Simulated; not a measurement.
# Stack of 2H-VOS under NbSi2N4, unshifted in a perpendicular field

Wanted: the out-of-plane response of the stack of 2H-VOS under NbSi2N4, unshifted. A positive field points along +c.

Program: an electronic-structure code. Level of theory: plane-wave DFT, PBE-D3(BJ), built-in PAW. Results are calculated unless marked as measured.

Report form: the programs' logs are mostly left out.

### Step 1. Starting point

The cell holds 10 atoms: 1 S, 1 V, 1 O, 4 N, 2 Si and 1 Nb. Its edges and angles: a = 2.956 Å, b = 2.956 Å, c = 57.158 Å, α = 90.0°, β = 90.0°, γ = 120.0°. Regions: layer 1: 2H-VOS, 3 atoms (1 S, 1 V and 1 O); layer 2: NbSi2N4, 7 atoms (4 N, 2 Si and 1 Nb). Vacuum lies along c.

As a file:

```xyz
10
Lattice="2.9564 0.0000 0.0000 -1.4782 2.5603 0.0000 0.0000 0.0000 57.1576" Properties=species:S:1:pos:R:3
S     0.0000    1.7069   22.0500
V     0.0000    0.0000   23.7827
O     0.0000    1.7069   24.8989
N     0.0000    0.0000   27.9489
Si    0.0000    1.7069   28.4183
N     0.0000    1.7069   30.1683
Nb    0.0000    0.0000   31.5283
N     0.0000    1.7069   32.8882
Si    0.0000    1.7069   34.6382
N     0.0000    0.0000   35.1076
```

### Step 2. Relaxation

The starting cell is a guess, so the in-plane lattice and the atoms are relaxed first, with the slab cut off from its images along the normal.

Input file input.yaml:

```yaml
crystal:
  lattice:
    - [2.956357, 0.0, 0.0]
    - [-1.4781785, 2.5602802647, 0.0]
    - [0.0, 0.0, 57.1576226586]
  atoms:
    - { symbol: S, position: [0.3333333333, 0.6666666667, 0.385775317] }
    - { symbol: V, position: [0.0, 0.0, 0.4160903095], spin: 1.0 }
    - { symbol: O, position: [0.3333333333, 0.6666666667, 0.4356179864] }
    - { symbol: "N", position: [0.0, 0.0, 0.4889791981] }
    - { symbol: Si, position: [0.3333333333, 0.6666666667, 0.4971921408] }
    - { symbol: "N", position: [0.3333333333, 0.6666666667, 0.5278092295] }
    - { symbol: Nb, position: [0.0, 0.0, 0.5516019405], spin: 1.0 }
    - { symbol: "N", position: [0.3333333333, 0.6666666667, 0.5753946516] }
    - { symbol: Si, position: [0.3333333333, 0.6666666667, 0.6060117403] }
    - { symbol: "N", position: [0.0, 0.0, 0.614224683] }
  periodic: [true, true, false]
magnetization:
  spin_polarized: true
kpoints:
  mp_grid: { grid: [12, 12, 1] }
hamiltonian:
  xc: pbe
  dispersion: d3bj
scf:
  occupations: { method: fermi_dirac, width: 0.05 }
  convergence: { dr2_threshold: 1.0e-09 }
relax:
  f_tol: 0.004
  max_steps: 90
  cell: {}
output:
  write_potential: true
  write_density: true
  volumetric_format: npy
```

Launch:

```console
$ dft run input.yaml --threads 4 --pin off --max-ram 6144MiB --backend cpu --events-out ev --progress --plain --runs-dir out
```

Wall time 5 min (4 threads of Arm Neoverse V1, shared host); peak memory 1.4 GiB.

Step by step:

```
step  energy less that of the first step (eV)  largest force component (eV/Å)  volume (Å³)
   1                                   0.0000                          2.3463       432.63
   2                                  -0.4978                          0.9581       434.78
   3                                  -0.5994                          0.1794       430.06
   4                                  -0.6182                          0.1873       429.32
   5                                  -0.6198                          0.1167       430.04
   6                                  -0.6202                          0.0455       430.25
   7                                  -0.6204                          0.0079       430.10
   8                                  -0.6204                          0.0017       430.08
  9*                                  -0.6187                          0.0017       430.08
```

Relaxation steps marked * repeat the geometry before them on a plane-wave basis chosen anew for their cell, so energy and pressure can jump there.

Forces are held to the 6 operations that the run works with; a distortion that breaks them can't arise in this run.

```
cell as run  before  after  change
      a (Å)   2.956  2.948  -0.3 %
      b (Å)   2.956  2.948  -0.3 %
```

The atoms that moved most (Å, along periodic axes as changes of fractional coordinates times the final cell, across vacuum about the mean position):

```
atom     dx     dy      dz  length
  S1  0.000  0.000   0.604   0.604
  V2  0.000  0.000   0.486   0.486
  O3  0.000  0.000   0.352   0.352
 Si9  0.000  0.000  -0.315   0.315
  N8  0.000  0.000  -0.312   0.312
 N10  0.000  0.000  -0.280   0.280
 Nb7  0.000  0.000  -0.212   0.212
  N4  0.000  0.000  -0.111   0.111
```

The relaxed structure:

```xyz
10
Lattice="2.9476 0.0000 0.0000 -1.4738 2.5527 0.0000 0.0000 0.0000 57.1576" Properties=species:S:1:pos:R:3
S     0.0000    1.7018   22.6540
V     0.0000    0.0000   24.2684
O     0.0000    1.7018   25.2505
N     0.0000    0.0000   27.8378
Si    0.0000    1.7018   28.3092
N     0.0000    1.7018   30.0667
Nb    0.0000    0.0000   31.3166
N     0.0000    1.7018   32.5759
Si    0.0000    1.7018   34.3228
N     0.0000    0.0000   34.8275
```

Numbers from this step:

* energy at zero smearing: -11752.9668 eV
* total moment: 1.567 μB

Site moment by atom:

```
atom  site moment (μB)
  S1            -0.035
  V2             0.455
  O3             0.047
  N4             0.011
 Si5             0.004
  N6             0.009
 Nb7             0.363
  N8             0.005
 Si9             0.004
 N10             0.008
```

The lattice constant a goes from 2.956 to 2.948 Å.

### Step 3. Single point, field 0

A sawtooth potential applies the field, turning back in the middle of the vacuum. With the dipole correction the typed value is the field outside the slab. The induced dipole is small, so the SCF threshold is tight.

The cell differs from the one that the last finished run ended in (c 57.158 → 30.173 Å).

Input file input.yaml:

```yaml
crystal:
  lattice:
    - [2.9476277244, 0.0, 0.0]
    - [-1.4738138622, 2.5527204902, 0.0]
    - [0.0, 0.0, 30.1734576764]
  atoms:
    - { symbol: S, position: [0.3333333333, 0.6666666667, 0.2982753948], spin: -0.03 }
    - { symbol: V, position: [0.0, 0.0, 0.3517799023], spin: 0.46 }
    - { symbol: O, position: [0.3333333333, 0.6666666667, 0.3843272038], spin: 0.05 }
    - { symbol: "N", position: [0.0, 0.0, 0.470076303], spin: 0.01 }
    - { symbol: Si, position: [0.3333333333, 0.6666666667, 0.4856993265] }
    - { symbol: "N", position: [0.3333333333, 0.6666666667, 0.5439456991], spin: 0.01 }
    - { symbol: Nb, position: [0.0, 0.0, 0.5853687238], spin: 0.36 }
    - { symbol: "N", position: [0.3333333333, 0.6666666667, 0.6271041693] }
    - { symbol: Si, position: [0.3333333333, 0.6666666667, 0.6850007784] }
    - { symbol: "N", position: [0.0, 0.0, 0.7017246052], spin: 0.01 }
magnetization:
  spin_polarized: true
kpoints:
  mp_grid: { grid: [18, 18, 1] }
  band_path:
    path: [[0, 0, 0], [0.5, 0, 0], [0.33333333, 0.33333333, 0], [0, 0, 0]]
    npoints: 16
hamiltonian:
  xc: pbe
  dispersion: d3bj
scf:
  occupations: { method: fermi_dirac, width: 0.05 }
  convergence: { dr2_threshold: 1.0e-10 }
efield:
  axis: 3
  dipole_correction: true
  ramp_position: 0.97
  ramp_width: 0.06
  amplitude: 0
output:
  dos: { projected: true, e_range: [-6, 5] }
  bader: true
  write_potential: true
  write_density: true
  volumetric_format: npy
  elf: true
```

It took 2.9 min on 4 threads; peak memory 1.8 GiB; 12 min of CPU time.

Numbers from this step:

| Item | Value |
| --- | --- |
| energy at zero smearing | -11752.9684 eV |
| total moment | -0.2469 μB |
| work function, upper face | 5.464 eV |
| work function, lower face | 5.532 eV |
| dipole along the normal | 0.002833 e·Å |
| step between the vacuum levels | -0.06812 eV |

Running mean over a fixed 2.7 Å (it still follows the layers) of the planar mean; the ramp of the sawtooth is left out. Electron's electrostatic potential energy less the Fermi level against z:

```
z (Å)  electron's electrostatic potential energy less the Fermi level (eV)
  3.5                                                                 5.53
  4.0                                                                 5.53
  4.5                                                                 5.53
  5.0                                                                 5.53
  5.5                                                                 5.52
  6.0                                                                 5.50
  6.5                                                                 5.36
  7.0                                                                 4.67
  7.5                                                                 2.43
  8.0                                                               -0.441
  8.5                                                                -2.76
  9.0                                                                -5.33
  9.5                                                                -8.18
 10.0                                                                -9.64
 10.5                                                                -9.35
 11.0                                                                -7.79
 11.5                                                                -5.53
 12.0                                                                -2.56
 12.5                                                               -0.528
 13.0                                                                -1.48
 13.5                                                                -4.64
 14.0                                                                -7.37
 14.5                                                                -8.49
 15.0                                                                -9.52
 15.5                                                                -9.18
 16.0                                                                -7.91
 16.5                                                                -9.53
 17.0                                                                -12.1
 17.5                                                                -13.5
 18.0                                                                -13.2
 18.5                                                                -11.3
 19.0                                                                -8.70
 19.5                                                                -8.08
 20.0                                                                -9.61
 20.5                                                                -9.25
 21.0                                                                -8.31
 21.5                                                                -6.73
 22.0                                                                -3.09
 22.5                                                                 1.63
 23.0                                                                 4.57
 23.5                                                                 5.30
 24.0                                                                 5.43
 24.5                                                                 5.46
 25.0                                                                 5.46
 25.5                                                                 5.46
 26.0                                                                 5.46
 26.5                                                                 5.46
```

The density of states has structure finer than the step of the table below, so its rows give means over 0.25 eV, whole bins alone (the curve runs from -6 to 1.99 eV). Peaks (eV: height): total -5.260: 10.7, -4.680: 14.5, -4.570: 17.6, -4.320: 10.7, -2.200: 13.1, -1.950: 15.7, -0.510: 11.8; up -5.260: 6.53, -4.730: 7.28, -4.680: 10.8, -2.200: 6.06, -1.950: 6.92, -0.510: 10.6, 1.550: 6.49; down -4.570: 11.8, -4.320: 8.23, -2.200: 7.08, -1.970: 9.12, -1.890: 9.67, 0.040: 9.62, 1.860: 8.30.

The density of states by energy, zero at the Fermi level; means over each step; values in states/eV a cell:

```
energy (eV)  total     up   down
      -5.75   6.78   3.13   3.66
      -5.50   6.41   3.12   3.29
      -5.25   9.12   4.81   4.31
      -5.00   6.35   2.71   3.64
      -4.75   7.41   4.39   3.02
      -4.50   9.44   4.51   4.93
      -4.25   6.49   2.84   3.65
      -4.00   3.96   1.92   2.04
      -3.75   2.53   1.27   1.26
      -3.50   3.38   1.56   1.82
      -3.25   4.99   2.44   2.55
      -3.00   4.04   1.87   2.17
      -2.75   5.80   2.96   2.84
      -2.50   4.70   2.37   2.33
      -2.25   7.40   3.77   3.63
      -2.00   9.90   4.74   5.16
      -1.75   6.61   3.84   2.77
      -1.50   3.28   1.62   1.66
      -1.25   1.85  0.860  0.991
      -1.00  0.611  0.134  0.477
      -0.75   1.74      0   1.74
      -0.50   4.14   2.88   1.26
      -0.25  0.996  0.419  0.577
       0.00   3.96  0.777   3.18
       0.25   3.11   2.28  0.831
       0.50   1.17  0.886  0.282
       0.75  0.830  0.618  0.213
       1.00   1.05  0.870  0.179
       1.25   1.37   1.23  0.137
       1.50   3.41   2.96  0.452
       1.75   3.77   1.49   2.28
```

Projected DOS per atom over height of the atomic layer and energy from the Fermi level. Layers: S V O N Si N Nb N Si N from below.

Ten even steps from '_' (0.00 states/eV) to '@' (2.82 states/eV), each cell a mean:
```
::%%________________
..##________________
__--________________
__..________________
__..________--______
__**..______--______
__==________::______
__..________==______
__..________________
--::__..__..________
**--::==__==..==__--
**::::::__==..==__--
::____..__--..--__::
..____..__--::--__::
..____..__--::--__::
..________......____
..__--..__......__..
..--@@::__::::..__::
::::##::__::::::__::
::::==--..::..::..==
::::==::..::..::..::
::::==::..::..::..::
```
Columns: height of the atomic layer (Å) from 9 to 21.2 (not evenly spaced); rows upwards: energy from the Fermi level (eV) from -5.96 to 1.96.

Projected DOS per atom, spin up over height of the atomic layer and energy from the Fermi level. Layers: S V O N Si N Nb N Si N from below.

Ten even steps from '_' (0.00 states/eV) to '@' (1.75 states/eV), each cell a mean:
```
..==________________
::@@________________
__==________________
__..________..______
____________++______
__..________==______
__##..______________
__..________________
____________________
::::________________
==::..==__--__--__::
++::....__--..--__::
::____..__::..::__..
..____..__::..::__::
..____..__::..::__..
..________......____
..__....__......__..
..::##::__::....__..
..::##::__....::__::
....----..........--
::..--::__::..::__::
..::--..__....::..::
```
Columns: height of the atomic layer (Å) from 9 to 21.2 (not evenly spaced); rows upwards: energy from the Fermi level (eV) from -5.96 to 1.96.

Projected DOS per atom, spin down over height of the atomic layer and energy from the Fermi level. Layers: S V O N Si N Nb N Si N from below.

Ten even steps from '_' (0.00 states/eV) to '@' (1.59 states/eV), each cell a mean:
```
::@@________________
__::________________
____________________
____________________
__..________________
__@@..______..______
____________--______
____________##______
....________________
--::__..____________
**::::--__--__--__::
==....::__--..--__::
::____..__::..::__::
..____..__::::::__::
..____..__::::::__..
..________......____
..__--..__......__..
..--@@::__......__..
....++::__::::::__::
::..==--..::..::..--
::::==::..::..::..::
::::--::..::..::..::
```
Columns: height of the atomic layer (Å) from 9 to 21.2 (not evenly spaced); rows upwards: energy from the Fermi level (eV) from -5.96 to 1.96.

Deep bands are left out, so band numbers here count from the lowest band kept and differ from the log's. The electronic bands at the labelled points (eV, zero at the Fermi level; # counts the bands kept):

```
  point  up #18  up #19  up #20  up #21  down #17  down #18  down #19  down #20
      Γ   -1.12    0.77    1.10    2.25     -0.82     -0.82      0.32      1.35
halfway   -1.54   -0.26    0.24    1.53     -1.88     -1.32     -0.61      0.28
      M   -1.50   -0.54    0.18    1.25     -1.66     -1.42     -0.64     -0.01
halfway   -1.44   -0.43    0.37    0.97     -1.89     -1.48     -0.44      0.13
      K   -1.02   -0.52    0.73    0.76     -1.80     -1.06     -0.09      0.07
halfway   -1.78   -0.36    0.11    1.41     -2.03     -1.67     -0.75      0.18
      Γ   -1.12    0.77    1.10    2.25     -0.82     -0.82      0.32      1.35
```

Site moment by atom:

```
atom  site moment (μB)
  S1            -0.033
  V2             0.434
  O3             0.042
  N4            -0.009
 Si5            -0.004
  N6            -0.009
 Nb7            -0.360
  N8            -0.005
 Si9            -0.004
 N10            -0.008
```

Spin density in the ca plane at fractional y = 0.667, with atoms of S and O and Si and N within 0.2 Å of it.

Ten even steps from '0' (-0.12 e/Å³) to '9' (0.08 e/Å³), each cell a mean:
```
66679966666666666665554003555666666666666666
66679976666666666665554003555666666666666666
55678766666666666665555224555666666666666666
55666666666666666555565445665555666666666666
55566688866666666555556656665555666666666666
65556689866666666555556666665555666666666666
55566667666666666555665555665555666666666666
55677766666666666655555324555566666666666666
```
Columns run along c (16.0 Å, from fractional 0.30 to 0.83 of the cell), rows up along a (2.9 Å). Atoms in or near the plane, at fractional coordinates: O at (0.38, 0.33), Si at (0.49, 0.33), N at (0.54, 0.33), N at (0.63, 0.33), Si at (0.69, 0.33).

ELF of down spins in the ca plane at fractional y = 0.667, with atoms of S and O and Si and N within 0.2 Å of it. It is the smooth field of the valence electrons, not physical close to the nuclei.

Ten even steps from '0' (0.00) to '9' (0.94), each cell a mean:
```
00000000000000123431111110003677631111135311
00000000000000123321111010003677631011135311
00000000000124677763112554102577632456322235
00000000001368997786227887401355326778731268
00000000002589982376247568610221238853751475
00000000002589981276247568610111238842751474
00000000001478996786237888401344226877841278
00000000000135788874113565102577632466422236
```
Columns run along c (16.0 Å, from fractional 0.10 to 0.63 of the cell), rows up along a (2.9 Å). Atoms in or near the plane, at fractional coordinates: S at (0.30, 0.33), O at (0.38, 0.33), Si at (0.49, 0.33), N at (0.54, 0.33), N at (0.63, 0.33).

Electrostatic potential energy in the ca plane at fractional y = 0.667, with atoms of S and O and Si and N within 0.2 Å of it. With pseudopotentials it is smooth inside the atoms' cores, unlike the true potential.

Ten even steps from '0' (-57 eV) to '9' (8 eV), each cell a mean:
```
99999999987668999999988899998765689999888999
99999999987668999999988899998755689999988999
99999987888778999999987789998876788998777899
99999744578886569999853358755888875687424789
99999534358983138999730036401688830165100489
99999534358973137999720026400588830155100489
99999743478886469999852258745788864587323689
99999977788888899999987789998877788998777899
```
Columns run along c (16.0 Å, from fractional 0.21 to 0.74 of the cell; values clipped at the 3rd and 97th percentile), rows up along a (2.9 Å). Atoms in or near the plane, at fractional coordinates: S at (0.30, 0.33), O at (0.38, 0.33), Si at (0.49, 0.33), N at (0.54, 0.33), N at (0.63, 0.33), Si at (0.69, 0.33).

The work function of the upper face is 5.46 eV.

### Step 4. Single point, field 0.03 V/Å

input.yaml: that of step 3 with these lines changed.

```diff
@@ -34,6 +34,4 @@
   ramp_width: 0.06
-  amplitude: 0
+  amplitude: 0.03
 output:
-  dos: { projected: true, e_range: [-6, 5] }
-  bader: true
   write_potential: true
@@ -41,2 +39 @@
   volumetric_format: npy
-  elf: true
```

Elapsed: 2.9 min, on 4 threads; peak memory 1.8 GiB.

The dipole is 0.0199 e·Å, 0.0171 e·Å from its value without field.

### Step 5. Single point, field -0.03 V/Å

input.yaml: that of step 4 with these lines changed.

```diff
@@ -34,3 +34,3 @@
   ramp_width: 0.06
-  amplitude: 0.03
+  amplitude: -0.03
 output:
```

It took 2.8 min on 4 threads; peak memory 1.8 GiB.

The dipole is -0.0142 e·Å, -0.0171 e·Å from its value without field.

### Step 6. Atoms held, field 0.15 V/Å

input.yaml: that of step 5 with these lines changed.

```diff
@@ -32,5 +32,5 @@
   dipole_correction: true
-  ramp_position: 0.97
-  ramp_width: 0.06
-  amplitude: -0.03
+  ramp_position: 0.9473
+  ramp_width: 0.0941
+  amplitude: 0.15
 output:
```

Elapsed: 79 s, on 4 threads; peak memory 1.1 GiB.

The dipole is 0.0881 e·Å, 0.0853 e·Å from its value without field.

### Step 7. Single point, field 0.25 V/Å

input.yaml: that of step 6 with these lines changed.

```diff
@@ -34,3 +34,3 @@
   ramp_width: 0.0941
-  amplitude: 0.15
+  amplitude: 0.25
 output:
```

It took 81 s on 4 threads; peak memory 1.2 GiB.

The dipole is 0.145 e·Å, 0.142 e·Å from its value without field.

### Step 8. Atoms held, field -0.25 V/Å

input.yaml: that of step 7 with these lines changed.

```diff
@@ -34,4 +34,6 @@
   ramp_width: 0.0941
-  amplitude: 0.25
+  amplitude: -0.25
 output:
+  dos: { projected: true, e_range: [-6, 5] }
+  bader: true
   write_potential: true
@@ -39 +41,2 @@
   volumetric_format: npy
+  elf: true
```

Wall time 3 min (4 threads); peak memory 1.8 GiB.

The dipole is -0.139 e·Å, -0.142 e·Å from its value without field.

(Part 1 of 2 ends here.)

[Logs are printed without paths, hosts, clocks, repeated set-up lines and the standing remarks that a program may print on its own settings, such as how far it seeks lower states.]

[Hosts, paths, dates, database ids (printed as entryN), source tags and the programs' standing remarks are cut or masked in the printed files.]

[Maps of the electrostatic potential energy from the program leave out the sawtooth potential of an applied field or a dipole correction, so their vacuum need not be flat; planar profiles and work functions include it.]
